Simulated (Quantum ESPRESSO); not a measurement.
# CO2 (invented, CdI2 type): band edges, effective masses and transport, part 3 of 6

Wanted: the gap, valleys, effective masses and constant-relaxation-time transport of CO2 (invented, CdI2 type).

Quantum ESPRESSO 7.5; DFT PBEsol, scalar-relativistic, plane waves, GBRV ultrasoft pseudopotentials.

So far, gap on the ground-state mesh (eV): step 2 (a first look on a coarse mesh) 4.61; step 3 (relaxing the structure) 4.79. The relaxed cell has a = 2.348, c = 5.104 Å (conventional setting).

## 4. Ground state

The self-consistent density of the unstrained cell, on which its band runs build.

The input, scf.in:

```
&CONTROL
  calculation = 'scf'
  prefix      = 'x'
  outdir      = './tmp'
  pseudo_dir  = './pseudo'
  tprnfor     = .true.
  tstress     = .true.
/
&SYSTEM
  ibrav       = 0
  nat         = 3
  ntyp        = 2
  ecutwfc     = 45.0
  ecutrho     = 270.0
  occupations = 'fixed'
  nbnd        = 10
/
&ELECTRONS
  conv_thr         = 1.0d-12
  mixing_beta      = 0.7
  electron_maxstep = 100
/
ATOMIC_SPECIES
 C      12.0110  C.upf
 O      15.9990  O.upf
CELL_PARAMETERS angstrom
     2.348070461    0.000000000    0.000000000
    -1.174035231    2.033488669    0.000000000
     0.000000000    0.000000000    5.103641151
ATOMIC_POSITIONS crystal
 C      0.000000000   0.000000000   0.000000000
 O      0.333333333   0.666666667   0.171556534
 O      0.666666667   0.333333333   0.828443466
K_POINTS automatic
 12 12 4 0 0 0
```

Started as:

```
OMP_NUM_THREADS=1 mpirun -n 4 pw.x -nk 4 -in scf.in > scf.out
```

The log of the run:

```text
[banner, memory and clock lines left out]
Program PWSCF v.7.5

     Message from routine setup:
     using ibrav=0 with symmetry is DISCOURAGED, use correct ibrav instead

     G-vector sticks info

     bravais-lattice index     =            0
     lattice parameter (alat)  =       4.4372  a.u.
     unit-cell volume          =     164.4484 (a.u.)^3
     number of atoms/cell      =            3
     number of atomic types    =            2
     number of electrons       =        16.00
     number of Kohn-Sham states=           10
     kinetic-energy cutoff     =      45.0000  Ry
     charge density cutoff     =     270.0000  Ry
     scf convergence threshold =      1.0E-12
     mixing beta               =       0.7000
     number of iterations used =            8  plain     mixing
     Exchange-correlation= SLA  PW   PSX  PSC
                           (   1   4  10   8   0   0   0)

     celldm(1)=   4.437210  celldm(2)=   0.000000  celldm(3)=   0.000000
     celldm(4)=   0.000000  celldm(5)=   0.000000  celldm(6)=   0.000000

     crystal axes: (cart. coord. in units of alat)
               a(1) = (   1.000000   0.000000   0.000000 )
               a(2) = (  -0.500000   0.866025   0.000000 )
               a(3) = (   0.000000   0.000000   2.173547 )

     reciprocal axes: (cart. coord. in units 2 pi/alat)
               b(1) = (  1.000000  0.577350 -0.000000 )
               b(2) = (  0.000000  1.154701  0.000000 )
               b(3) = (  0.000000 -0.000000  0.460077 )

     PseudoPot. # 1 for C  read from file:
     ./pseudo/C.upf
     Pseudo is Ultrasoft + core correction, Zval =  4.0
     Using radial grid of  721 points,  4 beta functions with:
                l(1) =   0
                l(2) =   0
                l(3) =   1
                l(4) =   1
     Q(r) pseudized with  8 coefficients,  rinner =    1.100   1.100   1.100

     PseudoPot. # 2 for O  read from file:
     ./pseudo/O.upf
     Pseudo is Ultrasoft + core correction, Zval =  6.0
     Using radial grid of  737 points,  5 beta functions with:
                l(1) =   0
                l(2) =   0
                l(3) =   1
                l(4) =   1
                l(5) =   2
     Q(r) pseudized with  8 coefficients,  rinner =    0.900   0.900   0.900
                                                       0.900   0.900

     atomic species   valence    mass     pseudopotential
     C                 4.00    12.01100     C ( 1.00)
     O                 6.00    15.99900     O ( 1.00)

     12 Sym. Ops., with inversion, found

   Cartesian axes

     site n.     atom                  positions (alat units)
         1        C      tau(   1) = (   0.0000000   0.0000000   0.0000000  )
         2        O      tau(   2) = (  -0.0000000   0.5773503   0.3728862  )
         3        O      tau(   3) = (   0.5000000   0.2886751   1.8006607  )

     number of k points=    69
                       cart. coord. in units 2pi/alat
        k(    1) = (   0.0000000   0.0000000   0.0000000), wk =   0.0034722
        k(    2) = (   0.0000000   0.0000000   0.1150194), wk =   0.0069444
        k(    3) = (   0.0000000   0.0000000  -0.2300387), wk =   0.0034722
        k(    4) = (   0.0000000   0.0962250   0.0000000), wk =   0.0208333
        k(    5) = (   0.0000000   0.0962250   0.1150194), wk =   0.0208333
        k(    6) = (   0.0000000   0.0962250  -0.2300387), wk =   0.0208333
        k(    7) = (   0.0000000   0.1924501   0.0000000), wk =   0.0208333
        k(    8) = (   0.0000000   0.1924501   0.1150194), wk =   0.0208333
        k(    9) = (   0.0000000   0.1924501  -0.2300387), wk =   0.0208333
        k(   10) = (   0.0000000   0.2886751   0.0000000), wk =   0.0208333
        k(   11) = (   0.0000000   0.2886751   0.1150194), wk =   0.0208333
        k(   12) = (   0.0000000   0.2886751  -0.2300387), wk =   0.0208333
        k(   13) = (   0.0000000   0.3849002   0.0000000), wk =   0.0208333
        k(   14) = (   0.0000000   0.3849002   0.1150194), wk =   0.0208333
        k(   15) = (   0.0000000   0.3849002  -0.2300387), wk =   0.0208333
        k(   16) = (   0.0000000   0.4811252   0.0000000), wk =   0.0208333
[...]
k(   62) = (   0.0000000   0.4811252  -0.1150194), wk =   0.0208333
        k(   63) = (  -0.0833333   0.2405626  -0.1150194), wk =   0.0416667
        k(   64) = (  -0.0833333   0.3367877  -0.1150194), wk =   0.0416667
        k(   65) = (  -0.0833333   0.4330127  -0.1150194), wk =   0.0416667
        k(   66) = (  -0.0833333   0.5292377  -0.1150194), wk =   0.0416667
        k(   67) = (  -0.1666667   0.3849002  -0.1150194), wk =   0.0416667
        k(   68) = (  -0.1666667   0.4811252  -0.1150194), wk =   0.0416667
        k(   69) = (  -0.2500000   0.5292377  -0.1150194), wk =   0.0416667

     Dense  grid:    12357 G-vectors     FFT dimensions: (  24,  24,  54)

     Smooth grid:     6761 G-vectors     FFT dimensions: (  20,  20,  45)

     Check: negative core charge=   -0.000004

     Initial potential from superposition of free atoms

     starting charge      16.0000, renormalised to      16.0000
     Starting wfcs are   12 randomized atomic wfcs

     per-process dynamical memory:    15.6 Mb

     Self-consistent Calculation

     iteration #  1     ecut=    45.00 Ry     beta= 0.70
     Davidson diagonalization with overlap
     ethr =  1.00E-02,  avg # of iterations =  2.0

     total energy              =     -75.40658698 Ry
     estimated scf accuracy    <       0.35623177 Ry

     iteration #  2     ecut=    45.00 Ry     beta= 0.70
     Davidson diagonalization with overlap
     ethr =  2.23E-03,  avg # of iterations =  3.4

     total energy              =     -75.47560871 Ry
     estimated scf accuracy    <       0.62724663 Ry

     iteration #  3     ecut=    45.00 Ry     beta= 0.70
     Davidson diagonalization with overlap
     ethr =  2.23E-03,  avg # of iterations =  2.4

     total energy              =     -75.57966815 Ry
     estimated scf accuracy    <       0.00284982 Ry

     iteration #  4     ecut=    45.00 Ry     beta= 0.70
     Davidson diagonalization with overlap
     ethr =  1.78E-05,  avg # of iterations =  5.2

     total energy              =     -75.58254013 Ry
     estimated scf accuracy    <       0.00342924 Ry

     iteration #  5     ecut=    45.00 Ry     beta= 0.70
     Davidson diagonalization with overlap
     ethr =  1.78E-05,  avg # of iterations =  2.2

     total energy              =     -75.58322853 Ry
     estimated scf accuracy    <       0.00000681 Ry

     iteration #  6     ecut=    45.00 Ry     beta= 0.70
     Davidson diagonalization with overlap
[...]
k = 0.0000 0.0000 0.0000 (   825 PWs)   bands (ev):

   -19.9962 -14.4409  -2.2571   2.9669   2.9669   3.7465   4.1851   4.1851
    11.0403  11.0602

          k = 0.0000 0.0000 0.1150 (   855 PWs)   bands (ev):

   -19.9917 -14.4614  -2.0742   2.9663   2.9663   3.3894   4.1863   4.1863
    11.0330  11.3426

          k = 0.0000 0.0000-0.2300 (   848 PWs)   bands (ev):

   -19.9871 -14.4817  -1.8726   2.9659   2.9659   3.0280   4.1875   4.1875
    11.0330  11.6115

          k = 0.0000 0.0962 0.0000 (   841 PWs)   bands (ev):

   -19.8152 -14.3010  -2.1557   1.8059   2.4000   3.6109   3.9369   4.4532
    11.3769  11.5304

          k = 0.0000 0.0962 0.1150 (   843 PWs)   bands (ev):

   -19.8108 -14.3211  -1.9823   1.8184   2.4012   3.3511   3.8544   4.4515
    11.3888  11.6755

          k = 0.0000 0.0962-0.2300 (   848 PWs)   bands (ev):

   -19.8063 -14.3410  -1.7909   1.8039   2.4008   3.0895   3.7984   4.4528
    11.4023  11.7279

          k = 0.0000 0.1925 0.0000 (   844 PWs)   bands (ev):

   -19.2780 -13.9042  -1.9636  -0.4514   1.4131   2.4552   3.9603   4.6545
    11.0524  12.3764

          k = 0.0000 0.1925 0.1150 (   837 PWs)   bands (ev):

   -19.2736 -13.9228  -1.8474  -0.3990   1.4147   2.4409   3.6811   4.6508
    11.0557  12.5216

          k = 0.0000 0.1925-0.2300 (   840 PWs)   bands (ev):

   -19.2693 -13.9413  -1.7006  -0.4043   1.4152   2.4838   3.4052   4.6505
    11.0505  12.5868

          k = 0.0000 0.2887 0.0000 (   836 PWs)   bands (ev):

   -18.4042 -13.3386  -3.2399  -1.5038   0.4632   1.0840   4.0955   4.6056
    10.4843  12.9818

          k = 0.0000 0.2887 0.1150 (   835 PWs)   bands (ev):

   -18.4000 -13.3546  -3.2531  -1.3878   0.4650   1.1351   3.8552   4.6007
    10.5108  13.0761

          k = 0.0000 0.2887-0.2300 (   832 PWs)   bands (ev):

   -18.3959 -13.3701  -3.2446  -1.3341   0.4659   1.2227   3.6741   4.5985
    10.5052  13.1461

          k = 0.0000 0.3849 0.0000 (   840 PWs)   bands (ev):

   -17.2422 -12.8387  -5.2877  -2.3267  -0.2900   0.7034   4.1505   4.4386
     9.9521  13.1236

          k = 0.0000 0.3849 0.1150 (   839 PWs)   bands (ev):

   -17.2383 -12.8501  -5.2981  -2.3088  -0.2882   0.8216   3.9824   4.4330
     9.9850  13.1827

          k = 0.0000 0.3849-0.2300 (   840 PWs)   bands (ev):

   -17.2346 -12.8605  -5.3030  -2.3159  -0.2869   0.9348   3.9027   4.4294
     9.9790  13.2546

          k = 0.0000 0.4811 0.0000 (   844 PWs)   bands (ev):

   -15.9273 -12.8649  -6.4298  -3.6842  -0.7674   1.1099   4.0705   4.2858
[...]
k = 0.0000 0.4811 0.1150 (   840 PWs)   bands (ev):

[...]
k = 0.0000 0.4811-0.2300 (   836 PWs)   bands (ev):

[...]
k = 0.0000-0.5774 0.0000 (   844 PWs)   bands (ev):

[...]
k = 0.0000-0.5774 0.1150 (   828 PWs)   bands (ev):

[...]
k = 0.0000-0.5774-0.2300 (   852 PWs)   bands (ev):

[...]
k = 0.0833 0.1443 0.0000 (   843 PWs)   bands (ev):

[...]
k = 0.0833 0.1443 0.1150 (   838 PWs)   bands (ev):

[...]
k = 0.0833 0.1443-0.2300 (   834 PWs)   bands (ev):

[...]
k = 0.0833 0.2406 0.0000 (   835 PWs)   bands (ev):

[...]
k = 0.0833 0.2406 0.1150 (   837 PWs)   bands (ev):

[...]
k = 0.0833 0.2406-0.2300 (   836 PWs)   bands (ev):

[...]
k = 0.0833 0.3368-0.2300 (   836 PWs)   bands (ev):

[...]
k = 0.0833 0.4330-0.2300 (   840 PWs)   bands (ev):

[...]
k = 0.0833 0.5292-0.2300 (   844 PWs)   bands (ev):

[...]
k = 0.1667 0.2887-0.2300 (   836 PWs)   bands (ev):

[...]
k = 0.1667 0.3849-0.2300 (   840 PWs)   bands (ev):

[...]
k = 0.1667 0.4811-0.2300 (   840 PWs)   bands (ev):

[...]
k = 0.1667 0.5774 0.0000 (   834 PWs)   bands (ev):

[...]
k = 0.1667 0.5774 0.1150 (   834 PWs)   bands (ev):

[...]
k = 0.1667 0.5774-0.2300 (   844 PWs)   bands (ev):

[...]
k = 0.2500 0.4330 0.0000 (   837 PWs)   bands (ev):

[...]
k = 0.2500 0.4330 0.1150 (   839 PWs)   bands (ev):

[...]
k = 0.2500 0.4330-0.2300 (   830 PWs)   bands (ev):

[...]
k = 0.2500 0.5292 0.0000 (   832 PWs)   bands (ev):

[...]
k = 0.2500 0.5292 0.1150 (   831 PWs)   bands (ev):

[...]
k = 0.2500 0.5292-0.2300 (   834 PWs)   bands (ev):

[...]
k = 0.3333 0.5774 0.0000 (   825 PWs)   bands (ev):

[...]
k = 0.3333 0.5774 0.1150 (   846 PWs)   bands (ev):

[...]
k = 0.3333 0.5774-0.2300 (   840 PWs)   bands (ev):

[...]
k = 0.0000 0.0962-0.1150 (   843 PWs)   bands (ev):

[...]
k = 0.0000 0.1925-0.1150 (   837 PWs)   bands (ev):

[...]
k = 0.0000 0.2887-0.1150 (   835 PWs)   bands (ev):

[...]
k = 0.0000 0.3849-0.1150 (   839 PWs)   bands (ev):

[...]
k = 0.0000 0.4811-0.1150 (   840 PWs)   bands (ev):

   -15.9243 -12.8684  -6.4399  -3.7017  -0.7658   1.1862   4.0691   4.2810
     9.5731  13.0807

          k =-0.0833 0.2406-0.1150 (   837 PWs)   bands (ev):

   -18.7455 -13.5624  -2.2040  -1.2458  -0.1993   2.4808   3.8902   4.1391
    11.1109  12.5536

          k =-0.0833 0.3368-0.1150 (   837 PWs)   bands (ev):

   -17.7236 -13.0005  -4.2801  -2.0926  -0.4993   1.2558   3.8278   4.3224
    10.6058  13.2375

          k =-0.0833 0.4330-0.1150 (   838 PWs)   bands (ev):

   -16.4640 -12.7126  -5.9653  -3.1878  -0.9229   0.9782   3.7638   4.3634
    10.1573  13.5089

          k =-0.0833 0.5292-0.1150 (   835 PWs)   bands (ev):

   -15.2337 -13.0699  -6.6137  -4.1235  -1.3555   1.1966   3.8535   4.1883
     9.9038  13.4630

          k =-0.1667 0.3849-0.1150 (   837 PWs)   bands (ev):

   -16.7519 -12.6499  -5.1733  -3.5105  -0.8815   0.9242   2.9785   4.5415
    11.1675  13.4329

          k =-0.1667 0.4811-0.1150 (   837 PWs)   bands (ev):

   -15.4692 -12.7127  -6.4645  -3.8633  -1.7268   0.4938   3.2473   4.4558
    10.8930  14.0707

          k =-0.2500 0.5292-0.1150 (   831 PWs)   bands (ev):

   -14.3959 -12.9374  -7.1621  -3.5745  -2.3072  -0.8957   3.4680   4.3047
    11.4694  14.4715

     highest occupied, lowest unoccupied level (ev):     4.6545    9.4432

!    total energy              =     -75.58323484 Ry
     estimated scf accuracy    <          6.4E-14 Ry

     The total energy is the sum of the following terms:
     one-electron contribution =     -49.60985922 Ry
     hartree contribution      =      34.00330930 Ry
     xc contribution           =     -17.85511954 Ry
     ewald contribution        =     -42.12156538 Ry

     convergence has been achieved in  13 iterations

     Forces acting on atoms (cartesian axes, Ry/au):

     atom    1 type  1   force =     0.00000000    0.00000000    0.00000000
     atom    2 type  2   force =     0.00000000    0.00000000   -0.00011584
     atom    3 type  2   force =     0.00000000    0.00000000    0.00011584

     Total force =     0.000164     Total SCF correction =     0.000001

     Computing stress (Cartesian axis) and pressure

          total   stress  (Ry/bohr**3)                   (kbar)     P=       -0.58
  -0.00000573  -0.00000000  -0.00000000           -0.84       -0.00       -0.00
  -0.00000000  -0.00000573  -0.00000000           -0.00       -0.84       -0.00
  -0.00000000  -0.00000000  -0.00000033           -0.00       -0.00       -0.05

     XML data file, charge density, pseudopotentials, collected wavefunctions
```

It took 3.2 s on 4 MPI ranks of Arm Neoverse V2, shared host; peak memory 0.09 GiB; 12 s of CPU time.

At this level the gap is 4.79 eV on the k-mesh of the self-consistent run, which can miss the band edges.

[end of part 3 of 6]

[Launcher and loader lines and one remark on files are left out of these logs.]

[Logs are printed without paths, hosts, clocks, repeated set-up lines and the standing remarks that a program may print on its own settings, such as how far it seeks lower states.]

[Hosts, paths, dates, database ids (printed as entryN), source tags and the programs' standing remarks are cut or masked in the printed files.]
